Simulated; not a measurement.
# The alpha-In2Se3 ferroelectric layer bilayer (AB) between two gates, part 2 of 3

Aim: screening and gap of the neutral alpha-In2Se3 ferroelectric layer bilayer (AB) between oppositely charged gates.

Plane-wave DFT, LDA, built-in PAW.

So far. Step 2 (Relaxing the slab): The lattice constant a goes from 4.100 to 3.987 Å.

### Step 3. Gated layer, displacement field 0, start network

The slab is cut off from its images along the normal. Two sheets of opposite charge stand for the gates, so the stack stays neutral in a displacement field; barriers ahead of the sheets keep electrons from leaking to them. The uncharged case sets the zero.

The cell differs from the one that the last finished run ended in (c 65.387 → 63.479 Å).

Input file input.yaml:

```yaml
crystal:
  lattice:
    - [3.9866864321, 0.0, 0.0]
    - [-1.9933432161, 3.4525717271, 0.0]
    - [0.0, 0.0, 63.4791513733]
  atoms:
    - { symbol: Se, position: [0.0, 0.0, 0.3717756065] }
    - { symbol: In, position: [0.3333333333, 0.6666666667, 0.3911718919] }
    - { symbol: Se, position: [0.3333333333, 0.6666666667, 0.4305616343] }
    - { symbol: In, position: [0.6666666667, 0.3333333333, 0.4562522361] }
    - { symbol: Se, position: [0.0, 0.0, 0.4770415902] }
    - { symbol: Se, position: [0.6666666667, 0.3333333333, 0.5229417349] }
    - { symbol: In, position: [0.0, 0.0, 0.5423696997] }
    - { symbol: Se, position: [0.0, 0.0, 0.5817660732] }
    - { symbol: In, position: [0.3333333333, 0.6666666667, 0.60753892] }
    - { symbol: Se, position: [0.6666666667, 0.3333333333, 0.6282243935] }
  periodic: [true, true, false]
  symmetry: { detect: true }
kpoints:
  mp_grid: { grid: [24, 24, 1] }
  band_path:
    path: [[0, 0, 0], [0.5, 0, 0], [0.33333333, 0.33333333, 0], [0, 0, 0]]
    npoints: 16
hamiltonian:
  xc: lda
scf:
  occupations: { method: fermi_dirac, width: 0.05 }
  convergence: { dr2_threshold: 1.0e-10 }
output:
  forces: true
  eigenvalues: true
  dos: { projected: true, e_range: [-3, 3], de: 0.01 }
  write_potential: true
  write_density: true
  volumetric_format: npy
  elf: true
external_charges:
  - { charge: 0, barrier: 10, axis: 3, height: 44.379, sigma: 0.25 }
  - { charge: 0, barrier: 10, axis: 3, height: 19.1, sigma: 0.25 }
```

The run is started by

```console
$ dft run input.yaml --threads 4 --pin off --max-ram 12288MiB --backend cpu --events-out ev --progress --plain --runs-dir out
```

Numbers of over 12 decimals in the logs are rounded to 6 here.

What it wrote:

```text
[...]
Crystal: 10 atoms, lattice volume = 873.747 Å³
Basis set: ecut = 420 eV, 17229 PW (Γ)
Bands: 89, of which v1, the nominal top of the filled ones, is band 74 counted from 1 (73 counted from 0)
Symmetry: 6 space group operations
[...]
k-points: 61 of 576 (time reversal used)
[...]
SCF iter   1: F=—  HF=-54132.859123 eV  |F-HF|=—  |Δ(HF+E_count)|=         —  Δρ=3.64e-3  dr2=6.19e-1  ethr=1.77e-3  ⟨swp⟩=14.2  Hψ=33984  notcnv=0  defer=178
[...]
SCF iter  22: F=-54132.782887 eV  HF=-54132.782887 eV  |F-HF|=3.49e-10  |Δ(HF+E_count)|=  6.84e-10  Δρ=1.90e-8  dr2=2.04e-12  ethr=1.00e-12  ⟨swp⟩=7.0  Hψ=23830  notcnv=0
SCF 1 converged in 22 iterations: F = -54132.782887 eV  dr2 = 2.04e-12
[...]
NSCF: frozen V_eff on 49 k-points
[...]
SCF converged after 22 iterations
Free energy (F): -54132.782887 eV
[...]
Internal energy: -54132.777648 eV  (E = F + TS)
E sigma→0 (E₀):  -54132.780268 eV
Entropy (-TS):   -0.005239 eV (-0.524 meV/atom)
Fermi energy:    -5.358431 eV
[...]
--- Forces (eV/Å), atoms and charges each counted from 1 ---
  atom   1  Se    -0.00000000    -0.00000000     0.00425141
  atom   2  In    -0.00000000     0.00000000    -0.00780559
  atom   3  Se    -0.00000000    -0.00000000     0.00679585
  atom   4  In     0.00000000     0.00000000    -0.00685433
  atom   5  Se     0.00000000     0.00000000     0.00336220
  atom   6  Se     0.00000000    -0.00000000     0.00488309
  atom   7  In    -0.00000000     0.00000000    -0.01133401
  atom   8  Se    -0.00000000    -0.00000000     0.00748813
  atom   9  In     0.00000000     0.00000000    -0.00635667
  atom  10  Se     0.00000000     0.00000000     0.00498830
  external charge   1     0.00000000     0.00000000     0.00036455
  external charge   2     0.00000000     0.00000000    -0.00041173
  max |Σ_I F_I| component, the external charges' with the atoms': 6.29e-4 eV/Å
--- Band table (eV; the first three rows and the last of 61) ---
  k-point 0: bands = [... 70 lower, -5.8801, -5.8801, -5.5493, -5.5382, -5.5382, -4.7304, -3.7505, -3.4004, ... 11 higher]
  k-point 1: bands = [... 70 lower, -5.9966, -5.9339, -5.6142, -5.5159, -5.4253, -4.5956, -3.6932, -3.2947, ... 11 higher]
  k-point 2: bands = [... 70 lower, -6.2179, -6.0621, -5.8040, -5.4786, -5.1501, -4.2889, -3.5621, -3.0374, ... 11 higher]
  k-point 60: bands = [... 70 lower, -7.6360, -7.1849, -6.7035, -5.8348, -4.0317, -3.8875, -3.1595, -2.9072, ... 11 higher]
```

It took 5.7 min on 4 threads of Arm Neoverse V2, shared host; peak memory 4.7 GiB; 23 min of CPU time.

Numbers from this step:

- energy at zero smearing: -54132.7803 eV
- potential beyond the upper barrier and gate, less the barrier, from the Fermi level: 6.396 eV

The electron's electrostatic potential energy less the Fermi level oscillates, so the rows of the table below give means over windows of 2 Å about each position, cut where the curve ends. Its maxima inside the range that stand out by 2 % of the span (Å: eV): 26.9: -1.16, 31.6: 0.889, 36.4: -0.206. Its minima: 24.2: -5.08, 29.1: -4.75, 33.9: -4.12, 38.5: -3.81.

Running mean over a fixed 2.8 Å (it still follows the layers) of the planar mean; beyond a gate it holds the 10 eV model barrier. Electron's electrostatic potential energy less the Fermi level against z; means over each step:

```
z (Å)  electron's electrostatic potential energy less the Fermi level (eV)
    6                                                                 14.3
    8                                                                 14.3
   10                                                                 14.3
   12                                                                 14.3
   14                                                                 14.3
   16                                                                 14.3
   18                                                                 12.5
   20                                                                 6.41
   22                                                                 2.09
   24                                                                -3.91
   26                                                                -2.48
   28                                                                -3.42
   30                                                                -2.85
   32                                                                0.168
   34                                                                -3.38
   36                                                                -1.07
   38                                                                -3.10
   40                                                               -0.635
   42                                                                 5.40
   44                                                                 10.1
   46                                                                 15.7
   48                                                                 16.4
   50                                                                 16.4
   52                                                                 16.4
   54                                                                 16.4
   56                                                                 16.4
   58                                                                 16.4
```

The density of states has structure finer than the step of the table below, so its rows give means over 0.2 eV, whole bins alone (the curve runs from -3 to 1.99 eV). Peaks (eV: height): -2.58: 9.60, -2.17: 10.0, -1.83: 9.29, -1.35: 15.3, -0.89: 14.5, -0.50: 15.8, 1.33: 10.5.

Table of density of states by energy, zero at the Fermi level; means over each step:

```
energy (eV)  density of states (states/eV a cell)
       -2.8                                  6.14
       -2.6                                  7.54
       -2.4                                  7.76
       -2.2                                  7.82
       -2.0                                  6.55
       -1.8                                  6.65
       -1.6                                  5.30
       -1.4                                  7.75
       -1.2                                  6.76
       -1.0                                  6.01
       -0.8                                  4.52
       -0.6                                  3.91
       -0.4                                  4.43
       -0.2                                  3.39
        0.0                                 0.185
        0.2                                 0.167
        0.4                                 0.358
        0.6                                  1.43
        0.8                                  2.11
        1.0                                  3.39
        1.2                                  3.79
        1.4                                  5.05
        1.6                                  3.33
        1.8                                  4.53
```

Projected DOS per atom over height of the atomic layer and energy from the Fermi level. Layers: Se In Se In Se Se In Se In Se from below.

Ten even steps from '_' (0.00 states/eV) to '@' (3.09 states/eV), each cell a mean:
```
__::__....::--......
__..__........______
::--..::..__________
::--..::..__________
::--......__________
....________________
__..________________
____________________
____________________
______________--__==
______________**__##
______________==__==
__________..__==__@@
____--__++..__::__==
____**__%%..__::__--
____--__==::__::__::
____::__++--__::..::
____::__----__--..::
..__--__==++..==..::
::__--..--++..::..::
--__--..::++....__..
==__==..----....__..
```
Columns: height of the atomic layer (Å) from 23.6 to 39.9 (not evenly spaced); rows upwards: energy from the Fermi level (eV) from -2.98 to 1.97.

Electronic bands along the path, in eV, zero at the Fermi level:

```
  point  band 71  band 72  band 73  band 74  band 75  band 76  band 77  band 78
      Γ    -0.52    -0.52    -0.19    -0.18    -0.18     0.63     1.61     1.96
halfway    -1.24    -1.03    -0.88    -0.13     0.92     1.58     1.85     2.36
      M    -1.84    -1.18    -0.87    -0.28     0.46     0.84     1.38     1.79
halfway    -2.11    -1.47    -1.22    -0.50     1.12     1.29     2.04     2.25
      K    -2.28    -1.83    -1.35    -0.48     1.33     1.47     2.20     2.45
halfway    -1.40    -1.12    -0.80    -0.60     1.28     1.84     2.20     2.78
      Γ    -0.52    -0.52    -0.19    -0.18    -0.18     0.63     1.61     1.96
```

ELF in the ca plane at fractional y = 0.000, with atoms of Se and In within 0.2 Å of it. It is the smooth field of the valence electrons, not physical close to the nuclei.

Values, 6 rows by 16 columns, each cell a mean:
```
0.00 0.00 0.00 0.00 0.05 0.44 0.83 0.58 0.66 0.14 0.05 0.06 0.20 0.67 0.63 0.60
0.00 0.00 0.00 0.00 0.01 0.19 0.59 0.69 0.47 0.16 0.30 0.43 0.19 0.54 0.68 0.27
0.00 0.00 0.00 0.00 0.00 0.01 0.09 0.21 0.22 0.23 0.54 0.72 0.23 0.22 0.17 0.07
0.00 0.00 0.00 0.00 0.00 0.04 0.20 0.34 0.25 0.21 0.50 0.67 0.22 0.28 0.31 0.09
0.00 0.00 0.00 0.00 0.02 0.28 0.71 0.75 0.56 0.15 0.19 0.28 0.18 0.64 0.75 0.38
0.00 0.00 0.00 0.00 0.05 0.48 0.85 0.44 0.66 0.15 0.02 0.03 0.21 0.64 0.52 0.65
```
Columns run along c (16.0 Å, from fractional 0.26 to 0.51 of the cell), rows up along a (4.0 Å). Atoms in or near the plane, at fractional coordinates: Se at (0.37, 0.00), Se at (0.48, 0.00).

Electrostatic potential energy in the ca plane at fractional y = 0.000, with atoms of Se and In within 0.2 Å of it. With pseudopotentials it is smooth inside the atoms' cores, unlike the true potential.

Ten even steps from '0' (-25 eV) to '9' (9 eV), each cell a mean:
```
99999999877777776511220356667777766630231156
99999999877777776630001566666666666651001467
99999999877777776665445555666666666555445677
99999999877777776666655445566665555555666777
99999999877777777666655444566555554445667777
99999999877777777666655445566655554455666777
99999999877777776666555555666666665555566677
99999999877777776652113556666666666654113567
99999999877777776520100466666777666640110367
99999999877777776501330256667777766620341156
```
Columns run along c (16.0 Å, from fractional 0.26 to 0.51 of the cell; values clipped at the 3rd and 97th percentile), rows up along a (4.0 Å). Atoms in or near the plane, at fractional coordinates: Se at (0.37, 0.00), Se at (0.48, 0.00).

Valence density in the ca plane at fractional y = 0.000, with atoms of Se and In within 0.2 Å of it. It is the smooth field of the valence electrons, not physical close to the nuclei.

Ten steps, logarithmic in the rise over the least value, from '0' (0 e/Å³) to '9' (32 e/Å³), each cell a mean:
```
00000000000000000126874210000000000124885210
00000000000000000013432100000000000012342100
00000000000000000001111100000000000011111000
00000000000000000000001100000011111111000000
00000000000000000000000110000111111110000000
00000000000000000000000110000111111110000000
00000000000000000000111100000001000011110000
00000000000000000012221100000000000012222100
00000000000000000124653100000000000113664210
00000000000000000137994210000000000125996310
```
Columns run along c (16.0 Å, from fractional 0.26 to 0.51 of the cell), rows up along a (4.0 Å). Atoms in or near the plane, at fractional coordinates: Se at (0.37, 0.00), Se at (0.48, 0.00).

There is no gap.

### Step 4. Gated layer, displacement field 0.905 V/nm

Edit input.yaml of step 3 so:

```diff
@@ -31,3 +31,2 @@
   eigenvalues: true
-  dos: { projected: true, e_range: [-3, 3], de: 0.01 }
   write_potential: true
@@ -35,5 +34,6 @@
   volumetric_format: npy
-  elf: true
 external_charges:
   - { charge: 0, barrier: 10, axis: 3, height: 44.379, sigma: 0.25 }
+  - { charge: -0.006882, axis: 3, height: 45.879, sigma: 0.5 }
   - { charge: 0, barrier: 10, axis: 3, height: 19.1, sigma: 0.25 }
+  - { charge: 0.006882, axis: 3, height: 17.6, sigma: 0.5 }
```

What it wrote:

```text
[...]
Crystal: 10 atoms, lattice volume = 873.747 Å³
Basis set: ecut = 420 eV, 17229 PW (Γ)
Bands: 89, of which v1, the nominal top of the filled ones, is band 74 counted from 1 (73 counted from 0)
Symmetry: 6 space group operations
[...]
k-points: 61 of 576 (time reversal used)
[...]
SCF iter   1: F=—  HF=-54134.579177 eV  |F-HF|=—  |Δ(HF+E_count)|=         —  Δρ=1.80e-2  dr2=6.86e0  ethr=3.10e-3  ⟨swp⟩=14.0  Hψ=33797  notcnv=0  defer=170
[...]
SCF iter  21: F=-54132.765534 eV  HF=-54132.765534 eV  |F-HF|=1.85e-9  |Δ(HF+E_count)|=  6.55e-11  Δρ=6.92e-8  dr2=5.52e-11  ethr=1.00e-12  ⟨swp⟩=26.3  Hψ=51157  notcnv=0
SCF 1 converged in 21 iterations: F = -54132.765534 eV  dr2 = 5.52e-11
[...]
SCF converged after 21 iterations
Free energy (F): -54132.765534 eV
[...]
Internal energy: -54132.759616 eV  (E = F + TS)
E sigma→0 (E₀):  -54132.762575 eV
Entropy (-TS):   -0.005918 eV (-0.592 meV/atom)
Fermi energy:    -5.346102 eV
[...]
--- Forces (eV/Å), atoms and charges each counted from 1 ---
  atom   1  Se    -0.00000000    -0.00000000    -0.00293586
  atom   2  In     0.00000000     0.00000000     0.00247535
  atom   3  Se    -0.00000000    -0.00000000    -0.00206387
  atom   4  In     0.00000000     0.00000000     0.00245374
  atom   5  Se     0.00000000     0.00000000    -0.00060173
  atom   6  Se     0.00000000    -0.00000000    -0.00019781
  atom   7  In     0.00000000     0.00000000    -0.00377629
  atom   8  Se    -0.00000000    -0.00000000    -0.00402738
  atom   9  In     0.00000000     0.00000000     0.00666638
  atom  10  Se     0.00000000     0.00000000     0.00152190
  external charge   1     0.00000000     0.00000000     0.00032773
  external charge   2     0.00000000     0.00000000    -0.00031135
  external charge   3     0.00000000     0.00000000    -0.00046933
  external charge   4     0.00000000     0.00000000     0.00031128
  max |Σ_I F_I| component, the external charges' with the atoms': 6.27e-4 eV/Å
--- Band table (eV; the first three rows and the last of 61) ---
  k-point 0: bands = [... 70 lower, -5.8620, -5.8620, -5.5754, -5.5143, -5.5143, -4.7336, -3.7502, -3.3799, ... 11 higher]
  k-point 1: bands = [... 70 lower, -5.9760, -5.9152, -5.5915, -5.4926, -5.4529, -4.5982, -3.6943, -3.2735, ... 11 higher]
  k-point 2: bands = [... 70 lower, -6.1947, -6.0428, -5.7816, -5.4561, -5.1800, -4.2902, -3.5658, -3.0156, ... 11 higher]
  k-point 60: bands = [... 70 lower, -7.6261, -7.1715, -6.7102, -5.8073, -4.0549, -3.9151, -3.1429, -2.8943, ... 11 higher]
```

The job ended after 5.4 min (4 threads; peak memory 3.7 GiB; 22 min of CPU time).

This step gave:

- energy at zero smearing: -54132.7626 eV
- potential beyond the upper barrier and gate, less the barrier, from the Fermi level: 6.855 eV

Electronic bands along the path, in eV, zero at the Fermi level:

```
  point  band 71  band 72  band 73  band 74  band 75  band 76  band 77  band 78
      Γ    -0.52    -0.52    -0.23    -0.17    -0.17     0.61     1.60     1.97
halfway    -1.25    -1.06    -0.87    -0.13     0.88     1.54     1.85     2.33
      M    -1.86    -1.21    -0.86    -0.27     0.42     0.80     1.38     1.77
halfway    -2.12    -1.49    -1.22    -0.48     1.08     1.25     2.05     2.25
      K    -2.28    -1.83    -1.36    -0.46     1.29     1.43     2.20     2.45
halfway    -1.41    -1.12    -0.80    -0.59     1.24     1.81     2.20     2.77
      Γ    -0.52    -0.52    -0.23    -0.17    -0.17     0.61     1.60     1.97
```

There is no gap.

Of the bands kept, 1 crosses the Fermi level on this path.

### Step 5. Gated layer, displacement field 1.81 V/nm

Edit input.yaml of step 4 so:

```diff
@@ -36,4 +36,4 @@
   - { charge: 0, barrier: 10, axis: 3, height: 44.379, sigma: 0.25 }
-  - { charge: -0.006882, axis: 3, height: 45.879, sigma: 0.5 }
+  - { charge: -0.013764, axis: 3, height: 45.879, sigma: 0.5 }
   - { charge: 0, barrier: 10, axis: 3, height: 19.1, sigma: 0.25 }
-  - { charge: 0.006882, axis: 3, height: 17.6, sigma: 0.5 }
+  - { charge: 0.013764, axis: 3, height: 17.6, sigma: 0.5 }
```

What it wrote:

```text
[...]
Crystal: 10 atoms, lattice volume = 873.747 Å³
Basis set: ecut = 420 eV, 17229 PW (Γ)
Bands: 89, of which v1, the nominal top of the filled ones, is band 74 counted from 1 (73 counted from 0)
Symmetry: 6 space group operations
[...]
k-points: 61 of 576 (time reversal used)
[...]
--- Band table (eV; the first three rows and the last of 61) ---
  k-point 0: bands = [... 70 lower, -5.8476, -5.8476, -5.6012, -5.4944, -5.4944, -4.7379, -3.7515, -3.3621, ... 11 higher]
  k-point 1: bands = [... 70 lower, -5.9593, -5.9004, -5.5729, -5.4798, -5.4733, -4.6022, -3.6968, -3.2553, ... 11 higher]
  k-point 2: bands = [... 70 lower, -6.1749, -6.0273, -5.7630, -5.4375, -5.2093, -4.2932, -3.5702, -2.9972, ... 11 higher]
  k-point 60: bands = [... 70 lower, -7.6185, -7.1618, -6.7166, -5.7837, -4.0776, -3.9421, -3.1295, -2.8842, ... 11 higher]
[key lines of the parts left out:]
SCF converged after 21 iterations
Free energy (F): -54132.742062 eV
Fermi energy:    -5.336766 eV
```

Elapsed: 5.5 min, on 4 threads; peak memory 3.7 GiB.

There is no gap.

### Step 6. Gated layer, displacement field 2.71 V/nm

Edit input.yaml of step 5 so:

```diff
@@ -36,4 +36,4 @@
   - { charge: 0, barrier: 10, axis: 3, height: 44.379, sigma: 0.25 }
-  - { charge: -0.013764, axis: 3, height: 45.879, sigma: 0.5 }
+  - { charge: -0.020646, axis: 3, height: 45.879, sigma: 0.5 }
   - { charge: 0, barrier: 10, axis: 3, height: 19.1, sigma: 0.25 }
-  - { charge: 0.013764, axis: 3, height: 17.6, sigma: 0.5 }
+  - { charge: 0.020646, axis: 3, height: 17.6, sigma: 0.5 }
```

What it wrote:

```text
[...]
Crystal: 10 atoms, lattice volume = 873.747 Å³
Basis set: ecut = 420 eV, 17229 PW (Γ)
Bands: 89, of which v1, the nominal top of the filled ones, is band 74 counted from 1 (73 counted from 0)
Symmetry: 6 space group operations
[...]
k-points: 61 of 576 (time reversal used)
[...]
--- Band table (eV; the first three rows and the last of 61) ---
  k-point 0: bands = [... 70 lower, -5.8379, -5.8379, -5.6263, -5.4794, -5.4794, -4.7434, -3.7544, -3.3480, ... 11 higher]
  k-point 1: bands = [... 70 lower, -5.9472, -5.8901, -5.5598, -5.5051, -5.4588, -4.6075, -3.7006, -3.2410, ... 11 higher]
  k-point 2: bands = [... 70 lower, -6.1594, -6.0164, -5.7490, -5.4237, -5.2376, -4.2979, -3.5755, -2.9829, ... 11 higher]
  k-point 60: bands = [... 70 lower, -7.6138, -7.1561, -6.7232, -5.7646, -4.0993, -3.9677, -3.1199, -2.8776, ... 11 higher]
[key lines of the parts left out:]
SCF converged after 21 iterations
Free energy (F): -54132.712521 eV
Fermi energy:    -5.331645 eV
```

Elapsed: 5.9 min, on 4 threads; peak memory 3.7 GiB; 23 min of CPU time.

There is no gap.

(Continued in part 3 of 3.)

[Logs are printed without paths, hosts, clocks, repeated set-up lines and the standing remarks that a program may print on its own settings, such as how far it seeks lower states.]

[Hosts, paths, dates, database ids (printed as entryN), source tags and the programs' standing remarks are cut or masked in the printed files.]

[Maps of the electrostatic potential energy from the program leave out the sawtooth potential of an applied field or a dipole correction, so their vacuum need not be flat; planar profiles and work functions include it.]
